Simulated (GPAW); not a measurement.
# Calculated records

```
! title: Ballistic transport through an Ir chain with a Pd atom on top of one atom, from relaxation to T(E)
! method: GPAW LCAO, PAW setups; Landauer transmission from Green's functions with principal layers (ASE), zero bias (and 2 further levels or steps)
! program: GPAW 26.7.0
! settings of one run: DZP basis, PBE, grid spacing 0.2 Å, smearing width 0.1 eV, energies (-2, 2, 0.025) eV, broadening 0.0001 eV, 1×1×2 SCF mesh, 10 k-points along the leads, period 11.5 Å, temperature 300 K, bias (0.1, 0.2, 0.5, 1, 1.5, 2) V
! cost: 7 runs, 1.6 h in all on 1 thread of Arm Neoverse V2, shared host (the runs of this entry)
! notes: The leads kept an estimated spacing and the cell its length, so the junction may be under some tension or compression. The geometry comes from the orbital basis, which tends to overbind, and kept the symmetry of the start, so a structure of lower symmetry may lie lower. The run had no spin polarisation, so a magnetic state, which chains and small molecules with open shells often have, wasn’t tested. Spin-orbit coupling is left out, which matters for the heavy atoms here. The currents use the zero-bias T(E) throughout, which holds only while the bias is small against the distance to the nearest feature.
! conductance: 2.89 G₀
! transmission at the Fermi level, mean of the spins: 2.94
CELL_PARAMETERS angstrom
9.00000 0.00000 0.00000
0.00000 9.00000 0.00000
0.00000 0.00000 39.10000
ATOMIC_POSITIONS crystal
Ir 0.50000 0.50000 0.02941
Ir 0.50000 0.50000 0.08824
Ir 0.50000 0.50000 0.14706
Ir 0.50000 0.50000 0.20588
Ir 0.50000 0.50000 0.26471
Ir 0.50000 0.50000 0.32353
Ir 0.50000 0.50000 0.38235
Ir 0.58171 0.50000 0.44229
Ir 0.47541 0.50000 0.50000
Pd 0.75572 0.50000 0.50000
Ir 0.58171 0.50000 0.55771
Ir 0.50000 0.50000 0.61765
Ir 0.50000 0.50000 0.67647
Ir 0.50000 0.50000 0.73529
Ir 0.50000 0.50000 0.79412
Ir 0.50000 0.50000 0.85294
Ir 0.50000 0.50000 0.91176
Ir 0.50000 0.50000 0.97059
```

[Logs are printed without paths, hosts, clocks, repeated set-up lines and the standing remarks that a program may print on its own settings, such as how far it seeks lower states.]

[Hosts, paths, dates, database ids (printed as entryN), source tags and the programs' standing remarks are cut or masked in the printed files.]
